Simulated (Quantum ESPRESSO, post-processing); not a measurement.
# 1T-ZrSSe, 1 layer: a series in the field along the normal, part 4 of 4

What law, if any, do the results for 1T-ZrSSe, 1 layer follow against the field along the normal?

Quantum ESPRESSO 7.5; plane-wave DFT, PBE, GBRV ultrasoft pseudopotentials.

So far. Step 2 (Variable-cell relaxation of the reference):  The last row is no step: it is a fresh SCF in the final cell with a new plane-wave basis, +0 meV from the row before. Step 5 (Bands along a path, 0 V/Å): Along this path the valence top lies at Γ and the conduction bottom at M.

### Step 7. SCF with pw.x, 0.4 V/Å

The input, m9.scf.in:

```
&control
  prefix = 'm9.scf'
  outdir = './out'
  pseudo_dir = './pseudo'
  calculation = 'scf'
  tprnfor = .true.
  tefield = .true.
  dipfield = .true.
/
&system
  ibrav = 0
  nat = 3
  ntyp = 3
  ecutwfc = 40
  ecutrho = 200
  occupations = 'smearing'
  smearing = 'fd'
  degauss = 0.002
  edir = 3
  emaxpos = 0.97
  eopreg = 0.04
  eamp = 0.00777876
  nbnd = 18
/
&electrons
  conv_thr = 1e-09
  mixing_beta = 0.4
  electron_maxstep = 120
  mixing_mode = 'plain'
  startingpot = 'file'
/
ATOMIC_SPECIES
  Se  78.9710  se_pbe_v1.uspp.F.UPF
  Zr  91.2240  zr_pbe_v1.uspp.F.UPF
  S   32.0600  s_pbe_v1.4.uspp.F.UPF
CELL_PARAMETERS angstrom
  3.70096212600000 0.00000000000000 0.00000000000000
  -1.85048106300000 3.20512722000000 0.00000000000000
  0.00000000000000 0.00000000000000 20.30225778000000
ATOMIC_POSITIONS crystal
  Se  0.666666666700 0.333333333300 0.424920278400
  Zr  0.000000000000 0.000000000000 0.506104437700
  S   0.333333333300 0.666666666700 0.575060904200
K_POINTS automatic
  12 12 1 0 0 0
```

Started as:

```console
$ cp -r out/m0.scf.save out/m9.scf.save
$ OMP_NUM_THREADS=1 mpirun -n 4 pw.x -nk 4 -in m9.scf.in > m9.scf.out
```

Log:

```text
[banner, memory and clock lines left out]
Program PWSCF v.7.5 starts
[...]
number of electrons       =        24.00
     number of Kohn-Sham states=           18
     kinetic-energy cutoff     =      40.0000  Ry
     charge density cutoff     =     200.0000  Ry
[...]
number of k points=    74  Fermi-Dirac smearing, width (Ry)=  0.0020
[...]
Dense  grid:    77681 G-vectors     FFT dimensions: (  32,  32, 180)
[...]
The initial density is read from file :
[...]
negative rho (up, down):  6.359E-02 0.000E+00
[...]
Starting wfcs are   21 randomized atomic wfcs
[...]
negative rho (up, down):  6.359E-02 0.000E+00
[...]
estimated scf accuracy    <       0.12277444 Ry
[...]
negative rho (up, down):  6.351E-02 0.000E+00
[...]
estimated scf accuracy    <       1.16299437 Ry
[...]
negative rho (up, down):  6.352E-02 0.000E+00
[...]
estimated scf accuracy    <       0.00645092 Ry
[...]
negative rho (up, down):  6.353E-02 0.000E+00
[...]
estimated scf accuracy    <       0.00116890 Ry
[...]
negative rho (up, down):  6.357E-02 0.000E+00
[...]
estimated scf accuracy    <       0.00009995 Ry
[...]
negative rho (up, down):  6.358E-02 0.000E+00
[...]
estimated scf accuracy    <       0.00000364 Ry
[...]
negative rho (up, down):  6.359E-02 0.000E+00
[...]
estimated scf accuracy    <       0.00000035 Ry
[...]
negative rho (up, down):  6.359E-02 0.000E+00
[...]
estimated scf accuracy    <       0.00000019 Ry
[...]
negative rho (up, down):  6.359E-02 0.000E+00
[...]
estimated scf accuracy    <          4.5E-09 Ry
[...]
negative rho (up, down):  6.359E-02 0.000E+00
[...]
estimated scf accuracy    <          2.3E-09 Ry
[...]
negative rho (up, down):  6.359E-02 0.000E+00
[...]
Computed dipole along edir(3) :
        Dipole                0.2514 Ry au,          0.6391 Debye
        Dipole field          0.0019 Ry au,
        E field amplitude [Ha a.u.]:  7.7788E-03
        Potential amp.        0.4298 Ry
        Total length         36.8311 bohr
[...]
the Fermi energy is    -1.5007 ev
!    total energy              =    -167.17703304 Ry
     estimated scf accuracy    <          1.7E-10 Ry
     smearing contrib. (-TS)   =      -0.00000001 Ry
     internal energy E=F+TS    =    -167.17703302 Ry
[...]
one-electron contribution =    -711.51262514 Ry
     hartree contribution      =     355.93850290 Ry
     xc contribution           =     -55.94656022 Ry
     ewald contribution        =     244.34707229 Ry
     electric field correction =      -0.00342286 Ry
     convergence has been achieved in  11 iterations
     negative rho (up, down):  6.359E-02 0.000E+00
[...]
Total force =     0.007928     Total SCF correction =     0.000061
[...]
```

Run time: 49 s. Hardware: 4 MPI ranks of Intel Xeon Platinum 8375C at 2.90GHz (Ice Lake), shared host; peak memory 0.65 GiB; 3.2 min of CPU time.

This step gave:

```
free energy                          : -2274.5594 eV
Fermi energy                         : -1.501 eV
dipole along the normal              : 0.1331 e·Å
valence top, on the run's zero       : -1.814 eV
conduction bottom, on the run's zero : -1.168 eV
gap by band count                    : 0.6453 eV
```

### Step 8. Ground state, -0.4 V/Å

m10.scf.in, as its differences from the input of step 7:

```diff
@@ -1,3 +1,3 @@
 &control
-  prefix = 'm9.scf'
+  prefix = 'm10.scf'
   outdir = './out'
@@ -21,3 +21,3 @@
   eopreg = 0.04
-  eamp = 0.00777876
+  eamp = -0.00777876
   nbnd = 18
```

Started as:

```console
$ cp -r out/m0.scf.save out/m10.scf.save
$ OMP_NUM_THREADS=1 mpirun -n 4 pw.x -nk 4 -in m10.scf.in > m10.scf.out
```

Log:

```text
[banner, memory and clock lines left out]
Program PWSCF v.7.5 starts
[...]
number of electrons       =        24.00
     number of Kohn-Sham states=           18
     kinetic-energy cutoff     =      40.0000  Ry
     charge density cutoff     =     200.0000  Ry
[...]
number of k points=    74  Fermi-Dirac smearing, width (Ry)=  0.0020
[...]
Dense  grid:    77681 G-vectors     FFT dimensions: (  32,  32, 180)
[...]
The initial density is read from file :
[...]
negative rho (up, down):  6.359E-02 0.000E+00
[...]
Starting wfcs are   21 randomized atomic wfcs
[...]
negative rho (up, down):  6.353E-02 0.000E+00
[...]
estimated scf accuracy    <       0.14031535 Ry
[...]
negative rho (up, down):  6.350E-02 0.000E+00
[...]
estimated scf accuracy    <       0.96011200 Ry
[...]
negative rho (up, down):  6.352E-02 0.000E+00
[...]
estimated scf accuracy    <       0.00655518 Ry
[...]
negative rho (up, down):  6.355E-02 0.000E+00
[...]
estimated scf accuracy    <       0.00120723 Ry
[...]
negative rho (up, down):  6.358E-02 0.000E+00
[...]
estimated scf accuracy    <       0.00007597 Ry
[...]
negative rho (up, down):  6.359E-02 0.000E+00
[...]
estimated scf accuracy    <       0.00000285 Ry
[...]
negative rho (up, down):  6.359E-02 0.000E+00
[...]
estimated scf accuracy    <       0.00000027 Ry
[...]
negative rho (up, down):  6.359E-02 0.000E+00
[...]
estimated scf accuracy    <       0.00000006 Ry
[...]
negative rho (up, down):  6.359E-02 0.000E+00
[...]
estimated scf accuracy    <       0.00000006 Ry
[...]
negative rho (up, down):  6.359E-02 0.000E+00
[...]
estimated scf accuracy    <          1.2E-09 Ry
[...]
negative rho (up, down):  6.359E-02 0.000E+00
[...]
Computed dipole along edir(3) :
        Dipole               -0.2437 Ry au,         -0.6195 Debye
        Dipole field         -0.0019 Ry au,
        E field amplitude [Ha a.u.]: -7.7788E-03
        Potential amp.       -0.4342 Ry
        Total length         36.8311 bohr
[...]
the Fermi energy is    -1.5848 ev
!    total energy              =    -167.17691579 Ry
     estimated scf accuracy    <          7.8E-10 Ry
     smearing contrib. (-TS)   =      -0.00000003 Ry
     internal energy E=F+TS    =    -167.17691576 Ry
[...]
one-electron contribution =    -711.64501397 Ry
     hartree contribution      =     356.07171848 Ry
     xc contribution           =     -55.94735986 Ry
     ewald contribution        =     244.34707229 Ry
     electric field correction =      -0.00333272 Ry
     convergence has been achieved in  11 iterations
     negative rho (up, down):  6.359E-02 0.000E+00
[...]
Total force =     0.008281     Total SCF correction =     0.000117
[...]
```

The job ended after 52 s (4 MPI ranks; peak memory 0.71 GiB).

This step gave:

```
free energy                          : -2274.5578 eV
Fermi energy                         : -1.585 eV
dipole along the normal              : -0.1290 e·Å
valence top, on the run's zero       : -1.878 eV
conduction bottom, on the run's zero : -1.272 eV
gap by band count                    : 0.6062 eV
```

### Step 9. The series side by side

The series in one table, energies over the lowest:

```csv
the field along the normal,dipole (e Å),gap along the path (eV),"upper vacuum line at the top atoms, over the zero (eV)","lower vacuum line at the bottom atoms, over the zero (eV)",energy (eV)
-0.4 V/Å,-0.129,0.6064,6.13,5.381,0.0016
-0.3 V/Å,-0.09621,0.6109,6.037,5.484,0.0129
-0.2 V/Å,-0.06344,0.6153,5.946,5.588,0.0208
-0.1 V/Å,-0.03075,0.6203,5.856,5.692,0.0255
-0.05 V/Å,-0.01437,0.6226,5.811,5.745,0.0267
0 V/Å,0.002019,0.625,5.767,5.798,0.0270
0.05 V/Å,0.01836,0.6275,5.723,5.851,0.0265
0.1 V/Å,0.03473,0.6299,5.679,5.904,0.0252
0.2 V/Å,0.06741,0.6352,5.593,6.012,0.0200
0.3 V/Å,0.1002,0.64,5.507,6.121,0.0117
0.4 V/Å,0.1331,0.6452,5.422,6.232,0.0000
```

### Step 10. By hand

4πα/A = 180.95 × 0.3274 e Å²/V / 11.862 Å² = 4.99 Å.

In linear response the energy changes by −(p₀ + p)E/2: at 0.2 V/Å, −(0.0020 + 0.0674) × 0.2/2 = -0.0069 eV; the runs give -0.0069 eV.

### Step 11. Outcome

```json
{"4πα/A from the weak fields": "4.99 Å", "gap along the path, at -0.4 V/Å and at 0.4 V/Å": "0.61, 0.65 eV", "upper vacuum line at the top atoms, over the zero, at -0.4 V/Å and at 0.4 V/Å": "6.13, 5.42 eV", "lower vacuum line at the bottom atoms, over the zero, at -0.4 V/Å and at 0.4 V/Å": "5.38, 6.23 eV"}
```

**Reading.** The series holds 11 members; 4πα/A from the weak fields: 4.99 Å (PBE, GBRV ultrasoft). The strongest fields leave the weak-field line by 0.1 % of the induced dipole. From -0.4 V/Å to 0.4 V/Å the gap along the path rises from 0.61 to 0.65 eV. From -0.4 V/Å to 0.4 V/Å the upper vacuum line at the top atoms, over the zero falls from 6.13 to 5.42 eV. From -0.4 V/Å to 0.4 V/Å the lower vacuum line at the bottom atoms, over the zero rises from 5.38 to 6.23 eV. Ions are held; semilocal gaps are too small; in strong fields empty levels can belong to the vacuum.

[Logs are printed without paths, hosts, clocks, repeated set-up lines and the standing remarks that a program may print on its own settings, such as how far it seeks lower states.]

[Hosts, paths, dates, database ids (printed as entryN), source tags and the programs' standing remarks are cut or masked in the printed files.]

[Maps of the electrostatic potential energy from the unnamed code leave out the sawtooth potential of an applied field or a dipole correction, so their vacuum need not be flat; planar profiles and work functions include it.]
